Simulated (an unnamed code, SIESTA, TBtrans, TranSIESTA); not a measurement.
# Al(111) with the stacking steps - + + -: electron transport, part 2 of 4

Which level of theory is enough for the transmission of Al(111) with the stacking steps - + + -? The current runs along the third cell vector; the first and last atoms are layers of the leads.

SIESTA 5.4.2, TranSIESTA 5.4.2, TBtrans 5.4.2 and the unnamed code; PBE, numerical atomic orbitals (DZP), PseudoDojo norm-conserving files converted to PSML; other levels are named step by step (the session's first sound run).

So far. Step 2 (One principal layer of the lead): SIESTA lists orbital radii in bohr. The longest on the lead's atoms, 7.97 bohr, is 4.22 Å, so two such orbitals overlap up to 8.43 Å; the nearest atoms of layers two apart are 9.47 Å apart. The projectors of the pseudopotentials let the Hamiltonian reach a little farther than the overlap. Step 3 (The junction at zero bias, case PBE, DZP): The open region is not held to a fixed charge; it ends 0.0013 electron under neutrality, which is small.

### 4. T(E) at 0 V, case PBE, DZP

This step: PBE, numerical atomic orbitals (DZP), PseudoDojo norm-conserving files converted to PSML; open system by non-equilibrium Green functions (TBtrans 5.4.2).

With the Hamiltonian fixed, the transmission follows on an energy grid along the real axis; no further self-consistency is needed.

The input, TBT.fdf:

```
TS.Voltage 0 eV
%block TBT.k
  18 0 0 0.0
  0 18 0 0.0
  0 0 1 0.0
%endblock TBT.k
%block TBT.Contour.line
  from -1.02 eV to 1.02 eV
  delta 0.04 eV
  method mid-rule
%endblock TBT.Contour.line
TBT.T.Bulk true
TBT.DOS.Gf true
TBT.T.Eig 0
TBT.Elecs.Eta 0.0001 eV
%include DEV.fdf
```

Launch:

```
> OMP_NUM_THREADS=1 mpirun -n 4 tbtrans TBT.fdf > dzp.tbt0.out
```

Numbers of over 12 decimals in the logs are rounded to 6 here.

The program printed:

```text
[set-up: chosen lines alone; mixer, timer, moment and ruler lines and repeats of a warning are left out throughout]
                           *  WELCOME TO TBtrans  *
reinit: Reading from file TBT.fdf
reinit: System Label: DEV
tbt: Number of transport k-points = 164
tbt: Electronic temperature (reference)             =  300.0000 K
tbt: No applied bias
tbt:           >> Electrodes <<
tbt: >> Left
tbt:   Chemical shift                               =    0.000000 eV
tbt:   Electronic temperature                       =  300.000000 K
tbt:   Electrode self-energy imaginary Eta          =  0.1000E-03 eV
tbt: >> Right
tbt:   Chemical shift                               =    0.000000 eV
tbt:   Electronic temperature                       =  300.000000 K
tbt:   Electrode self-energy imaginary Eta          =  0.1000E-03 eV
ts:              >> TBtrans contour <<
 Left principal cell is extending out with 384 elements:
    Atom 3 connects with atom 1
    Orbital 37 connects with orbital 11
    Hamiltonian value: |H(37,6368)|@R=2 =  0.108E-06 eV
    Overlap          :  S(37,6368)|@R=2 =   0.00
 Right principal cell is extending out with 384 elements:
    Atom 1 connects with atom 3
    Orbital 11 connects with orbital 37
    Hamiltonian value: |H(11,9826)|@R=-2 =  0.108E-06 eV
    Overlap          :  S(11,9826)|@R=-2 =   0.00
Region (10): [A]-device
  [ 4 -- 13 ]
  [ 1 -- 3 ]
  [ 4 -- 7 ]
  [ 14 -- 16 ]
  [ 10 -- 13 ]
Region (3): [TRI] device region
tbt: Estimated file size of DEV.TBT.nc: 6.743 MB
[...]
Currents (ensure entire Fermi function window):
Left -> Right, V [V] / I [A]:  0.00000     V /  0.00000     A
Left -> Right, V [V] / P [W]:  0.00000     V /  0.00000     W
```

Hardware: 4 MPI ranks of Arm Neoverse V2, shared host.

This step gave:

```yaml
transmission_at_the_fermi_level: 1.046
open_channels_of_the_lead: 1.299
conductance: 1.062 G₀
conductance_per_area: 1.16e15 S/m²
```

One spin. Table of transmission by energy, zero at the Fermi level:

```csv
energy (eV),transmission
-1.000,1.06
-0.960,1.06
-0.880,1.05
-0.840,1.06
-0.800,1.07
-0.760,1.08
-0.720,1.07
-0.680,1.06
-0.640,1.03
-0.560,1.02
-0.520,0.997
-0.440,1.02
-0.400,1.03
-0.360,0.998
-0.280,1.04
-0.240,1.04
-0.200,1.02
-0.120,1.07
-0.080,1.08
-0.040,1.07
0.000,1.05
0.040,1.06
0.080,1.08
0.120,1.09
0.200,1.11
0.240,1.11
0.280,1.11
0.360,1.13
0.400,1.13
0.440,1.16
0.520,1.16
0.560,1.18
0.640,1.19
0.680,1.19
0.720,1.16
0.800,1.18
0.840,1.20
0.880,1.22
0.920,1.22
0.960,1.21
1.000,1.22
```

At the mean Fermi level; k in fractions of b1, b2. Transmission by k, the first 40 of 164 rows:

```csv
k1,k2,weight,t
-0.4444,4.23e-17,0.006173,0.9962
-0.3889,6.64e-17,0.006173,1.403
-0.3333,4.05e-17,0.006173,0.6619
-0.2778,2.93e-17,0.006173,0.9992
-0.2222,2.11e-17,0.006173,0.9999
-0.1667,2.03e-17,0.006173,0.9999
-0.1111,1.06e-17,0.006173,0.9999
-0.05556,5.28e-18,0.006173,0.9999
0,0,0.003086,0.9999
0.5,-4.75e-17,0.003086,1.664
-0.4444,0.05556,0.006173,1.627
-0.3889,0.05556,0.006173,1.484
-0.3333,0.05556,0.006173,1.258
-0.2778,0.05556,0.006173,0.945
-0.2222,0.05556,0.006173,0.9998
-0.1667,0.05556,0.006173,0.9999
-0.1111,0.05556,0.006173,0.9999
-0.05556,0.05556,0.006173,0.9999
0,0.05556,0.006173,0.9999
0.05556,0.05556,0.006173,0.9999
0.1111,0.05556,0.006173,0.9999
0.1667,0.05556,0.006173,0.9999
0.2222,0.05556,0.006173,0.9999
0.2778,0.05556,0.006173,0.9998
0.3333,0.05556,0.006173,0.9448
0.3889,0.05556,0.006173,1.258
0.4444,0.05556,0.006173,1.484
0.5,0.05556,0.006173,1.627
-0.4444,0.1111,0.006173,1.622
-0.3889,0.1111,0.006173,0.8823
-0.3333,0.1111,0.006173,1.361
-0.2778,0.1111,0.006173,0.6596
-0.2222,0.1111,0.006173,0.9998
-0.1667,0.1111,0.006173,0.9999
-0.1111,0.1111,0.006173,0.9999
-0.05556,0.1111,0.006173,0.9999
0,0.1111,0.006173,0.9999
0.05556,0.1111,0.006173,0.9999
0.1111,0.1111,0.006173,0.9999
0.1667,0.1111,0.006173,0.9999
```

Mulliken DOS an atom, one spin over height of the atomic layer and energy from the Fermi level.

Ten even steps from '0' (0.133 states/eV) to '9' (0.362 states/eV), each cell a mean:
```
4332223344
5568786555
2222122232
1111111121
1111111121
1233333222
2222222222
2344244332
1221112121
1222122222
2332123222
1222222221
2233333232
1111111121
5798989764
3443434343
0111111111
1344344321
1333233321
1333333331
1344444321
0100000000
```
Columns: height of the atomic layer (Å) from 8.16 to 29.2; rows upwards: energy from the Fermi level (eV) from -1 to 1.

One spin. The open channels of the lead by energy, zero at the Fermi level:

```csv
energy (eV),open channels of the lead
-1.000,1.24
-0.920,1.21
-0.800,1.24
-0.720,1.28
-0.600,1.24
-0.520,1.24
-0.440,1.28
-0.320,1.28
-0.240,1.28
-0.160,1.34
-0.040,1.37
0.000,1.30
0.040,1.30
0.160,1.41
0.240,1.43
0.320,1.43
0.440,1.48
0.520,1.48
0.600,1.48
0.720,1.45
0.800,1.48
0.920,1.60
1.000,1.54
```

One spin; device region. The density of states, device by energy, zero at the Fermi level; read off at these points:

energy (eV), density of states, device (states/eV) and a bar from the least value:
```
   -1.000       1.52 
   -0.920       1.51 
   -0.880       1.54 
   -0.840       3.53 ###############
   -0.800       1.78 ##
   -0.720       1.81 ##
   -0.640       2.76 ##########
   -0.600       1.79 ##
   -0.520       1.71 ##
   -0.440       1.92 ###
   -0.360       5.45 ##############################
   -0.320       1.99 ####
   -0.240       1.73 ##
   -0.160       2.02 ####
   -0.120       2.08 ####
   -0.040       1.90 ###
    0.000       1.79 ##
    0.040       2.18 #####
    0.120       1.84 ###
    0.160       1.82 ##
    0.240       1.69 #
    0.320       2.00 ####
    0.360       2.37 #######
    0.440       1.78 ##
    0.520       2.03 ####
    0.600       1.65 #
    0.640       1.65 #
    0.720       1.70 #
    0.800       1.95 ###
    0.880       3.56 ################
    0.920       2.30 ######
    1.000       2.07 ####
```

The conductance is 1.06 G0. By hand: With G0 = 2e²/h = 77.48 µS, G = 1.06 × 77.48 µS = 82.3 µS, a resistance of 12.2 kΩ a cell. Per area that is a resistance of 8.6e-4 Ω µm², or 0.173 fΩ m² once the contact resistance of the lead's 1.330 channels (thermal mean) is taken off.

### 5. The same cell by plane waves

This step: PBE, plane waves with PAW; transmission by layers (unnamed code).

Plane waves have no basis tied to the atoms, so this run checks the orbital bases from outside. It uses PAW potentials and a periodic cell whose end atoms stand for the leads. Level: PBE, plane waves with PAW; transmission by layers.

The input, input.yaml:

```yaml
crystal:
  lattice:
    - [2.856711396, 0.0, 0.0]
    - [1.428355698, 2.4739846402, 0.0]
    - [0.0, 0.0, 37.3199214004]
  atoms:
    - { symbol: Al, position: [0.0, 0.0, 0.03125] }
    - { symbol: Al, position: [0.333333333, 0.333333333, 0.09375] }
    - { symbol: Al, position: [0.666666667, 0.666666667, 0.15625] }
    - { symbol: Al, position: [0.0, 0.0, 0.21875] }
    - { symbol: Al, position: [0.333333333, 0.333333333, 0.28125] }
    - { symbol: Al, position: [0.666666667, 0.666666667, 0.34375] }
    - { symbol: Al, position: [0.333333333, 0.333333333, 0.40625] }
    - { symbol: Al, position: [0.666666667, 0.666666667, 0.46875] }
    - { symbol: Al, position: [0.0, 0.0, 0.53125] }
    - { symbol: Al, position: [0.666666667, 0.666666667, 0.59375] }
    - { symbol: Al, position: [0.0, 0.0, 0.65625] }
    - { symbol: Al, position: [0.333333333, 0.333333333, 0.71875] }
    - { symbol: Al, position: [0.666666667, 0.666666667, 0.78125] }
    - { symbol: Al, position: [0.0, 0.0, 0.84375] }
    - { symbol: Al, position: [0.333333333, 0.333333333, 0.90625] }
    - { symbol: Al, position: [0.666666667, 0.666666667, 0.96875] }
kpoints:
  mp_grid: { grid: [10, 10, 1] }
hamiltonian:
  xc: pbe
scf:
  occupations: { method: fermi_dirac, width: 0.05 }
output:
  transmission: { leads: [[0, 3]], e_range: [-1.0, 1.0], de: 0.04, kmesh: [18, 18] }
  write_potential: true
  write_density: true
  volumetric_format: npy
```

Launch:

```
> dft run input.yaml --threads 4 --pin off --max-ram 8192MiB --backend cpu --events-out ev --progress --plain --runs-dir out
```

The program printed:

```text
Engine: dft, aarch64-unknown-linux-gnu
Pseudopotentials: kind: paw
Pseudopotential: Al, paw, valence charge 3, recommended cutoff 420 eV (normal), Al.paw
Functional definition: PBE
  parameter kappa = 0.804
  parameter beta = 0.066725
  exchange = pbe_x(kappa = kappa, mu = beta*pi^2/3)
  correlation = pbe_c(beta = beta)
Crystal: 16 atoms, lattice volume = 263.757 Å³
Basis set: ecut = 420 eV, 5165 PW (Γ)
Bands: 40, of which v1, the nominal top of the filled ones, is band 24 counted from 1 (23 counted from 0)
Symmetry: 12 space group operations
Space group: P-3m1 (ITA 164), of the structure as read, at distance tolerance 6.4e-5 Å
k-points: 14 of 100
Non-local potential: Al, projectors of the file, l = 0: 2, l = 1: 2, l = 2: 1
PAW form: soft (Blöchl's): semilocal exchange-correlation on the pseudo side does not see the compensation charge
PAW one-centre angular grid: Al, 110 points (default); XC on 64 Gauss nodes
Initial density: superposition of atomic densities (neutral atoms: chi_scale 0, normalization atom), corrected by the library's trained network
Initial wavefunctions: pseudopotential atomic-orbital guess
Functional: x = pbe(κ = 0.804, μ = 0.219515), c = pbe(β = 0.066725)
SCF iter   1: F=—  HF=-8599.898359 eV  |F-HF|=—  |Δ(HF+E_count)|=         —  Δρ=2.40e-3  dr2=3.52e0  ethr=1.77e-3  ⟨swp⟩=7.6  Hψ=2890  notcnv=0  defer=23
preconditioner: auto → Kerker (q_TF=auto, 2.054 Å⁻¹)  [metal: Δε(μ)=0.019 eV  Ē_g=7.355 eV  σ=0.050 eV  W_gap=0.09  n_scr=24 (ndim 8)  ℏωp=15.8 eV  f_vac=0.000  D(μ)=7.67/eV (n_scr^D=26)]
SCF iter   2: F=—  HF=-8599.880776 eV  |F-HF|=—  |Δ(HF+E_count)|=   1.76e-2  Δρ=1.15e-3  dr2=6.96e-1  ethr=1.77e-3  ⟨swp⟩=1.1  Hψ=673  notcnv=0  defer=21
SCF iter   3: F=—  HF=-8599.876079 eV  |F-HF|=—  |Δ(HF+E_count)|=   4.70e-3  Δρ=2.06e-4  dr2=3.05e-4  ethr=1.45e-3  ⟨swp⟩=1.0  Hψ=481  notcnv=0  defer=23
SCF iter   4: F=—  HF=-8599.876007 eV  |F-HF|=—  |Δ(HF+E_count)|=   7.22e-5  Δρ=3.73e-5  dr2=1.15e-4  ethr=6.35e-7  ⟨swp⟩=1.2  Hψ=495  notcnv=0  defer=35
SCF iter   5: F=—  HF=-8599.876005 eV  |F-HF|=—  |Δ(HF+E_count)|=   1.48e-6  Δρ=6.86e-6  dr2=1.94e-5  ethr=2.39e-7  ⟨swp⟩=1.0  Hψ=481  notcnv=0  defer=35
SCF iter   6: F=—  HF=-8599.875998 eV  |F-HF|=—  |Δ(HF+E_count)|=   7.46e-6  Δρ=1.78e-6  dr2=8.52e-7  ethr=4.03e-8  ⟨swp⟩=1.1  Hψ=506  notcnv=0  defer=37
SCF iter   7: F=-8599.875998 eV  HF=-8599.875998 eV  |F-HF|=2.35e-9  |Δ(HF+E_count)|=  1.47e-10  Δρ=3.46e-7  dr2=2.57e-9  ethr=2.08e-10  ⟨swp⟩=12.9  Hψ=2194  notcnv=0
SCF 1 converged in 7 iterations: F = -8599.875998 eV  dr2 = 2.57e-9
  greatest PAW one-centre occupation: 0.453 electrons in one spin orbital (limit 2), on the Al atom at site 7 (counted from 0), in its partial waves of l = 0
transmission: 174 of 1739 steps passed
transmission: 354 of 1739 steps passed
[...]
transmission: 1739 of 1739 steps passed
SCF converged after 7 iterations
Free energy (F): -8599.875998 eV
Harris-Foulkes:  -8599.875998 eV  (|F-HF|=2.35e-9)
Internal energy: -8599.810325 eV  (E = F + TS)
E sigma→0 (E₀):  -8599.843161 eV
Entropy (-TS):   -0.065673 eV (-4.105 meV/atom)
Fermi energy:    7.992052 eV
--- Per-component energies (eV) ---
  E_band       = 169.614643
  E_kinetic    = 364.353994
  E_local      = 158.526295  (includes V_loc(G=0)·N_el)
  E_nonlocal   = 165.467543
  E_hartree    = 1.616691
  E_xc         = -635.805830
  E_vxc        = -463.401324  (∫ρ·V_xc dr)
  E_paw        = -7477.379640  (= ΣΔE_a)
  E_vpaw       = -58.565213  (= ΣTr[D̂ρ^β])
  E_aug_tail   = -0.000036  (compensation charges beyond the density's cutoff)
  E_ewald      = -1176.589343
  E_smearing   = -0.065673  (= −TS)
  E_closure    = -0.000000  (closes the sum)
  Σ components = -8599.875998   (vs F -8599.875998, Δ=0.00e0)
--- Band table (eV; the first three rows and the last of 14) ---
  k-point 0: bands = [... 20 lower, 7.0861, 9.1554, 9.1569, 11.3875, 11.3877, 13.7595, 13.7642, 16.2339, ... 12 higher]
  k-point 1: bands = [... 20 lower, 7.3071, 9.3633, 9.3694, 11.5709, 11.5867, 13.8684, 13.9296, 15.3781, ... 12 higher]
  k-point 2: bands = [... 20 lower, 7.9642, 9.8666, 9.9946, 11.4056, 11.7183, 11.8838, 11.9760, 12.1399, ... 12 higher]
  k-point 13: bands = [... 20 lower, 5.9465, 6.1498, 6.3469, 6.3876, 6.3933, 6.5208, 6.5282, 6.9456, ... 12 higher]
--- Transmission ---
  basis      : 61 plane waves across, 47 finite elements along
  points     : 37, standing for a mesh of 18 x 18
  energies   : 51 from -1.000000 to 1.000000 eV about the Fermi level, 0.040000 eV apart; the leads are filled to 0.000000 eV, and channels, transmission and decay are at 0.000000 eV
  crystal 0  : Al3, at the sites [0, 3], period 6.9975 Å, over 30.32 Å; its Hamiltonian steps by up to 41.5 meV: too much for a lead, lay more layers or, if its atoms are ordered, name the step of that order
    offset         : up to 0.0000 Å between an atom of the period and one for which it stands
    channels       : 1.373457e0 a spin
    conductance    : none, the energies end too early or step too widely for 300 K: set another output.transmission.e_range or a lower de, or, where they end at an eighth of basis.ecutwfc, a higher one
    slowest decay  : 0.0931 /Å at (-0.3333, 0.3333)
  junction   : crystal 0 to crystal 0, -0.70 to 29.62 Å
    transmission   : 1.076197e0 a spin
    conductance    : none, the energies end too early or step too widely for 300 K: set another output.transmission.e_range or a lower de, or, where they end at an eighth of basis.ecutwfc, a higher one
```

Wall time 24 s (4 threads); peak memory 0.62 GiB; 88 s of CPU time.

Reading the cycles: dr2 is the Hartree energy of the density residual (eV), the measure of convergence; HF is the Harris–Foulkes estimate of the energy, which meets the free energy F at convergence.

Numbers from this step:

```
free energy                     : -8599.8760 eV
transmission at the Fermi level : 1.076
```

One spin. The transmission by energy, zero at the Fermi level:

| energy (eV) | transmission |
| --- | --- |
| -1.000 | 1.05 |
| -0.960 | 1.06 |
| -0.880 | 1.06 |
| -0.840 | 1.06 |
| -0.800 | 1.03 |
| -0.720 | 1.08 |
| -0.680 | 1.07 |
| -0.640 | 1.06 |
| -0.560 | 1.03 |
| -0.520 | 1.01 |
| -0.440 | 1.02 |
| -0.400 | 1.02 |
| -0.360 | 1.01 |
| -0.280 | 1.06 |
| -0.240 | 1.06 |
| -0.200 | 1.04 |
| -0.120 | 1.06 |
| -0.080 | 1.09 |
| -0.040 | 1.09 |
| 0.000 | 1.08 |
| 0.040 | 1.04 |
| 0.080 | 1.07 |
| 0.120 | 1.10 |
| 0.200 | 1.13 |
| 0.240 | 1.12 |
| 0.280 | 1.12 |
| 0.360 | 1.14 |
| 0.400 | 1.16 |
| 0.440 | 1.16 |
| 0.520 | 1.17 |
| 0.560 | 1.19 |
| 0.640 | 1.20 |
| 0.680 | 1.19 |
| 0.720 | 1.20 |
| 0.800 | 1.19 |
| 0.840 | 1.19 |
| 0.880 | 1.23 |
| 0.920 | 1.24 |
| 0.960 | 1.24 |
| 1.000 | 1.23 |

One spin. Open channels of the lead against energy, zero at the Fermi level:

| energy (eV) | open channels of the lead |
| --- | --- |
| -1.000 | 1.23 |
| -0.960 | 1.24 |
| -0.880 | 1.21 |
| -0.840 | 1.21 |
| -0.800 | 1.21 |
| -0.720 | 1.28 |
| -0.680 | 1.28 |
| -0.640 | 1.28 |
| -0.560 | 1.24 |
| -0.520 | 1.24 |
| -0.440 | 1.26 |
| -0.400 | 1.28 |
| -0.360 | 1.28 |
| -0.280 | 1.35 |
| -0.240 | 1.32 |
| -0.200 | 1.32 |
| -0.120 | 1.34 |
| -0.080 | 1.37 |
| -0.040 | 1.37 |
| 0.000 | 1.37 |
| 0.040 | 1.30 |
| 0.080 | 1.30 |
| 0.120 | 1.37 |
| 0.200 | 1.43 |
| 0.240 | 1.43 |
| 0.280 | 1.43 |
| 0.360 | 1.45 |
| 0.400 | 1.48 |
| 0.440 | 1.52 |
| 0.520 | 1.48 |
| 0.560 | 1.48 |
| 0.640 | 1.48 |
| 0.680 | 1.48 |
| 0.720 | 1.48 |
| 0.800 | 1.48 |
| 0.840 | 1.52 |
| 0.880 | 1.56 |
| 0.960 | 1.60 |
| 1.000 | 1.54 |

The transmission at the Fermi level is 1.08.

At the Fermi level the transmission is 1.08.

### 6. The junction at zero bias, case basis DZ

This step: PBE, numerical atomic orbitals (DZ), PseudoDojo norm-conserving files converted to PSML; open system by non-equilibrium Green functions (TranSIESTA 5.4.2).

Changed here: basis DZ. A smaller basis is cheaper as a rule and a larger one more complete; the conductance shows what that is worth. The electrode was run again at this level first.

The input, DEV.fdf:

```
SystemLabel DEV
NumberOfAtoms 16
NumberOfSpecies 1
%block ChemicalSpeciesLabel
  1 13 Al
%endblock ChemicalSpeciesLabel
LatticeConstant 1.0 Ang
%block LatticeVectors
  2.856711 0.000000 0.000000
  1.428356 2.473985 0.000000
  0.000000 0.000000 37.319921
%endblock LatticeVectors
AtomicCoordinatesFormat Ang
%block AtomicCoordinatesAndAtomicSpecies
  0.000000 0.000000 1.166248 1
  1.428356 0.824662 3.498743 1
  2.856711 1.649323 5.831238 1
  0.000000 0.000000 8.163733 1
  1.428356 0.824662 10.496228 1
  2.856711 1.649323 12.828723 1
  1.428356 0.824662 15.161218 1
  2.856711 1.649323 17.493713 1
  0.000000 0.000000 19.826208 1
  2.856711 1.649323 22.158703 1
  0.000000 0.000000 24.491198 1
  1.428356 0.824662 26.823694 1
  2.856711 1.649323 29.156189 1
  0.000000 0.000000 31.488684 1
  1.428356 0.824662 33.821179 1
  2.856711 1.649323 36.153674 1
%endblock AtomicCoordinatesAndAtomicSpecies
XC.Functional GGA
XC.Authors PBE
PAO.BasisSize DZ
PAO.EnergyShift 0.01 Ry
PAO.SplitNorm 0.15
Mesh.Cutoff 250 Ry
ElectronicTemperature 300 K
Spin non-polarized
MaxSCFIterations 200
SCF.MustConverge true
SCF.DM.Tolerance 0.002
SCF.H.Tolerance 0.03 eV
TS.SCF.DM.Tolerance 0.0001
TS.SCF.H.Tolerance 2.205e-04 Ry
SCF.Mixer.Method Pulay
SCF.Mixer.Weight 0.05
SCF.Mixer.History 10
WriteMullikenPop 1
%block kgrid.MonkhorstPack
  10 0 0 0.0
  0 10 0 0.0
  0 0 2 0.0
%endblock kgrid.MonkhorstPack
%block TS.Elecs
  Left
  Right
%endblock TS.Elecs
%block TS.Elec.Left
  HS ELEC.TSHS
  DM-init bulk
  chemical-potential Left
  semi-inf-direction -A3
  electrode-position 1
  bulk true
  Eta 0.0001 eV
  Out-of-core true
  tbt.Out-of-core false
%endblock TS.Elec.Left
%block TS.Elec.Right
  HS ELEC.TSHS
  DM-init bulk
  chemical-potential Right
  semi-inf-direction +A3
  electrode-position end -1
  bulk true
  Eta 0.0001 eV
  Out-of-core true
  tbt.Out-of-core false
%endblock TS.Elec.Right
%block TS.ChemPots
  Left
  Right
%endblock TS.ChemPots
%block TS.ChemPot.Left
  mu V/2
  contour.eq
    begin
      C-Left
      T-Left
    end
%endblock TS.ChemPot.Left
%block TS.Contour.C-Left
  part circle
  from -30.0 eV + V/2 to -10 kT + V/2
  points 25
  method g-legendre
%endblock TS.Contour.C-Left
%block TS.Contour.T-Left
  part tail
  from prev to inf
  points 10
  method g-fermi
%endblock TS.Contour.T-Left
%block TS.ChemPot.Right
  mu -V/2
  contour.eq
    begin
      C-Right
      T-Right
    end
%endblock TS.ChemPot.Right
%block TS.Contour.C-Right
  part circle
  from -30.0 eV - V/2 to -10 kT - V/2
  points 25
  method g-legendre
%endblock TS.Contour.C-Right
%block TS.Contour.T-Right
  part tail
  from prev to inf
  points 10
  method g-fermi
%endblock TS.Contour.T-Right
TS.Elecs.Neglect.Principal true
TS.Contours.Eq.Pole 2.5 eV
%block TS.Contours.nEq
  neq
%endblock TS.Contours.nEq
%block TS.Contour.nEq.neq
  part line
  from -|V|/2 - 5 kT to |V|/2 + 5 kT
  delta 0.02 eV
  method mid-rule
%endblock TS.Contour.nEq.neq
Diag.ParallelOverK true
SaveElectrostaticPotential true
DM.UseSaveDM true
SolutionMethod transiesta
TS.Voltage 0 eV
TS.SCF.dQ.Converge false
TS.Contours.nEq.Eta 0.005 eV
```

Launch:

```
> OMP_NUM_THREADS=1 mpirun -n 4 siesta DEV.fdf > dz.scf0.out
```

The program printed:

```text
[...]
initatomlists: Number of atoms, orbitals, and projectors:     16   128   288
siesta: k-grid: Number of k-points = 116
ts: Voltage                                         =    0.0000 Volts
Attempting to read DM, EDM from TSDE file... Failed...
Attempting to read DM from file... Failed...
InitMesh: MESH = 24 x 24 x 360 = 207360
[...]
iscf     Eharris(eV)        E_KS(eV)     FreeEng(eV)     dDmax    Ef(eV) dHmax(eV)
[...]
ts-scf:   15    -1210.437609    -1210.495326    -1210.495326  0.001953 -4.366285  0.032215
[...]
ts-scf:   17    -1210.502877    -1210.501825    -1210.501825  0.000163 -4.366285  0.007011
ts-q:    30.181     9.179    -0.173     9.179    -0.185  0.233E-02
ts-scf:   18    -1210.506047    -1210.503921    -1210.503921  0.000056 -4.366285  0.001205
[...]
SCF Convergence by DM+H criterion
max |DM_out - DM_in|         :     0.0000563681
max |H_out - H_in|      (eV) :     0.0012048695
     Q(TS) - Q(dev)          :     0.0023306299
SCF cycle converged after 18 iterations
Total charge                  [Q]  :     48.00233
Excess charge                [dQ]  :  2.33063E-03
siesta:         Total =   -1001.956477
siesta:         Fermi =      -4.366285
Job completed
```

The open region is not held to a fixed charge; it ends 0.0023 electron over neutrality, which is small.

(Part 2 of 4 ends here.)

[Logs are printed without paths, hosts, clocks, repeated set-up lines and the standing remarks that a program may print on its own settings, such as how far it seeks lower states.]

[Hosts, paths, dates, database ids (printed as entryN), source tags and the programs' standing remarks are cut or masked in the printed files.]

[The hand estimate by Mott's formula is printed only where it lies within 25 % of the full integral.]
